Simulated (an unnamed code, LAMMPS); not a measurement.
# How settings change the result for glassy NaFeSi2O6 (120 atoms), part 4 of 4

One fixed geometry of glassy NaFeSi2O6 (120 atoms) is solved on a ladder of settings. A setting counts as converged where the r.m.s. difference of forces stays under 1 % of the r.m.s. force.

unnamed code; Kohn-Sham DFT, PBE, PAW (set soft_2), plane waves.

The cell: 12 Fe, 12 Na, 72 O and 24 Si. The quench rate of 10 K/ps is orders of magnitude faster than experiment. The network of bonds at the start is that of the classical potential that made the cell. Without a Hubbard term or exact exchange, open shells on Fe are likely too delocalised. Only the Γ point is sampled, in a cell whose shortest periodic width is 12 Å.

So far. Step 7 (Cutoff 250 eV): Forces differ from the reference by 196 meV/Å r.m.s., 16 % of their size, far over a tolerance of 1 %; the energy by +1430 meV/atom, the pressure by +0.92 GPa and the gap by +0.035 eV. The setting is coarser than the default on purpose. Step 8 (A run with a doubtful setting): The fault in the input: atoms that overlap (crystal.atoms[20].position = [0.21461167, 0.16245, 0.24958]). The fix is to restore the position.

### 10. The reference in detail (continued)

Valence density in the ac plane at fractional y = 0.340, with atoms of Fe and Na and O and Si within 0.2 Å of it. It is the smooth field of the valence electrons, not physical close to the nuclei.

Ten steps, logarithmic in the rise over the least value, from '0' (0 e/Å³) to '9' (19 e/Å³), each cell a mean:
```
000000000000000000001234311111000
111000000000000111112467632465310
343210000000001233222467633799622
455421121100002344322234322698522
344321222100001233211111001233211
122210121000000111110000002343210
012333210000000000000000013676310
014665310000100000000000124676310
124776310001111000000001112343210
113454200001221000000012222111000
111221000001221000000125653100011
322211000012221000000136764100123
433321011123321000000124553111234
221110111123321000000011222111122
000000000011111000256410011221000
000000000000000000488610024553100
000000000000000000255300135775210
000001110000000000000000024654210
211123443100011000000000001222112
543235664201576200000000000001134
764224553102798400000000000000146
643112221001465200000000000000135
211000000000000000000000000000011
000000000000000000000001000000000
```
Columns run along a (11.9 Å), rows up along c (11.9 Å). Atoms in or near the plane, at fractional coordinates: Fe at (0.87, 0.87), Na at (0.41, 0.14), O at (0.85, 0.70), O at (0.12, 0.65), O at (0.83, 0.30), O at (0.70, 0.91), O at (0.73, 0.51), Si at (0.15, 0.77).

Mean intrinsic-atomic-orbital charges: Fe +1.50, Na +0.80, O -0.95, Si +1.69 e. The cell holds a total moment of -4.0e-4 μB, from site moments of up to 3.7 μB that point both ways; no search proves this magnetic order the lowest. Just under the Fermi level the largest share is O p (75 % of the projected weight), just over it Fe d (84 % of the projected weight).

### 11. Local order

These statistics describe the geometry on which the runs were made.

Density 2.76 g/cm³, 13.89 Å³ an atom.

g(r), total and by pair (bins of 0.2 Å):

```
r (Å)  total   O-O   O-Si  O-Fe  O-Na  Si-Si  Si-Fe
 1.40   0.04  0.00   0.18  0.00  0.00   0.00   0.00
 1.60   3.22  0.00  13.40  0.00  0.00   0.00   0.00
 1.80   0.34  0.00   0.51  1.78  0.00   0.00   0.00
 2.00   0.80  0.00   0.00  6.46  0.18   0.00   0.00
 2.20   0.36  0.00   0.00  1.81  1.23   0.00   0.00
 2.40   0.53  0.34   0.00  0.96  2.43   0.00   0.00
 2.60   1.60  3.87   0.00  0.22  1.59   0.00   0.00
 2.80   0.98  1.96   0.05  0.10  1.38   0.00   0.57
 3.00   0.79  1.25   0.13  0.25  0.69   1.98   0.75
 3.20   1.10  0.93   0.34  0.46  0.60   3.83   3.41
 3.40   0.78  0.69   0.52  0.26  0.34   0.21   4.39
 3.60   0.78  0.58   0.82  1.02  0.94   0.17   1.94
 3.80   1.10  0.65   1.92  1.31  0.74   0.15   0.31
 4.00   1.03  0.61   1.84  1.15  0.87   1.00   0.15
 4.20   1.24  1.02   1.89  1.81  1.14   0.39   0.53
 4.40   1.16  0.83   1.63  1.61  1.33   0.95   0.70
 4.60   0.99  0.99   0.80  1.61  0.95   0.98   1.21
 4.80   1.00  1.08   0.75  0.83  1.48   1.61   0.81
 5.00   1.11  1.49   0.80  0.81  1.17   2.40   0.64
 5.20   1.05  1.46   0.85  0.68  0.74   1.28   1.02
 5.40   0.91  1.20   0.54  0.50  0.81   1.09   1.50
 5.60   0.94  1.01   0.89  0.73  0.69   1.11   1.31
 5.80   0.91  0.77   1.07  0.76  0.77   0.96   1.38
```

A closer look about O93, which bears the longest force: 10 atoms, nearest first, numbered in the order of the input, with positions taken from that point.

```
 atom      x      y      z  distance (Å)  intrinsic-atomic-orbital charge (e)  moment (μB)     Fx     Fy  Fz (eV/Å)
  O93   0.00   0.00   0.00          0.00                                -0.99        -0.09  -1.56   2.73      -5.06
Si113   0.31  -0.74   1.26          1.50                                 1.65         0.00   3.33  -1.35       4.36
  Fe3   1.04   1.24  -1.04          1.93                                 1.54        -3.71   0.11   0.53      -0.56
 Na21  -1.54  -0.09  -1.95          2.49                                 0.81         0.00   0.59   0.94       0.28
  O31  -1.00  -1.22   1.97          2.52                                -0.97         0.10  -1.83  -1.07       1.39
  O92   1.11  -2.13   0.86          2.55                                -0.94         0.00  -0.24  -1.15       0.19
  O53   1.41   0.19   2.22          2.63                                -0.91         0.04  -0.16  -0.13       0.70
  O68   1.19   0.03  -2.53          2.80                                -0.95        -0.14  -1.08   0.99       0.67
 Na18  -1.06  -2.56  -0.56          2.83                                 0.78         0.00  -0.03  -0.61       0.70
  O77  -0.75   2.16  -1.80          2.91                                -1.01        -0.08  -1.76  -4.59       1.50
```

### 12. What came out

```yaml
free_energy_per_atom: -1064.9266 eV/atom
pressure: 2.336 GPa
r_m_s_force_component: 1.234 eV/Å
spacing_of_highest_filled_and_lowest_empty_level: 0.2505 eV
wall_time_of_the_6_dft_runs: 16 min
```

No finished run tests a higher cutoff or a denser k-mesh on its own, so convergence there is open. Of the numerical variants, cutoff 250 eV (16 %) and cutoff 200 eV (49 %) lie over 1 %. Dispersion D3(BJ) (4.6 %) is in doubt, since the dispersion model switches parameters near this geometry. The change to functional PBEsol moves the forces by 68 meV/Å r.m.s. (5.5 %). Left aside here: dispersion D3(BJ) (56 meV/Å).

The highest filled and lowest empty levels differ by 0.251 eV (at Γ alone); a semilocal functional tends to put such gaps too low. In a disordered cell it changes from sample to sample, and tail or defect levels can set it. The cell holds a total moment of -4.0e-4 μB, from site moments of up to 3.7 μB that point both ways; no search proves this magnetic order the lowest.

Caveats: In the spin-polarised runs the search for a state of lower energy was switched off. The force components of 1.2 eV/Å r.m.s. hold both thermal displacement and the mismatch between the potential that made the cell and DFT. The run was spin polarised, started with 6 moments up and 6 down in a pattern of our own, ending at 0.0 μB in the cell; that starting order needn't be the real material's, and it bears on forces, charges and levels. With open d shells in the cell, the gap can be one between d levels of these ions, not the gap of the host. The pressure of 2.3 GPa is that of one thermal frame, in which the classical model's bond lengths enter as well as the volume, without the kinetic term.

Against the measurements quoted at the start:

```
             quantity  measured  this cell  difference                  method of the measurement
nearest Si–O distance    1.63 Å     1.62 Å      -0.6 %  neutron diffraction, Gaussian fit of T(r)
nearest Fe–O distance    1.89 Å     1.97 Å      +4.2 %    neutron diffraction, T(r) peak position
 nearest O–O distance    2.66 Å     2.64 Å      -0.8 %    neutron diffraction, T(r) peak position
```

The cell differs from the measured distances by up to 4.2 %. Distances of this cell are positions of the first main peak of g(r), or bond means where the peak is narrow; means over all bonds within a cutoff lie farther out for broad shells. The network comes from the model that made the cell; DFT did not move the atoms, so distances and counts test that model. Our coordination numbers hang on a cutoff, and experiments count neighbours in their own ways.

Wall times in the study that this comes from, which may hold more runs than are used here (NaFeSi2O6, 120 atoms), on shared hosts:

| program | run | level | k-mesh | cutoff | hardware | wall time |
| --- | --- | --- | --- | --- | --- | --- |
| unnamed code | SCF and DOS | PBE, spin-polarised | 1×1×1 | 420 eV | 4 threads of Arm Neoverse V1 | 3.1 min |
| unnamed code | SCF and DOS | PBE+D3(BJ), spin-polarised | 1×1×1 | 420 eV | 4 threads of Arm Neoverse V1 | 3 min |
| unnamed code | SCF and DOS | PBEsol, spin-polarised | 1×1×1 | 420 eV | 4 threads of Arm Neoverse V1 | 2.9 min |
| unnamed code | SCF and DOS (altered settings) | PBE, spin-polarised | 1×1×1 | 200 eV | 4 threads of Arm Neoverse V1 | 86 s |
| unnamed code | SCF and DOS (altered settings) | PBE, spin-polarised | 1×1×1 | 250 eV | 4 threads of Arm Neoverse V1 | 1.7 min |

[Logs are printed without paths, hosts, clocks, repeated set-up lines and the standing remarks that a program may print on its own settings, such as how far it seeks lower states.]

[Hosts, paths, dates, database ids (printed as entryN), source tags and the programs' standing remarks are cut or masked in the printed files.]
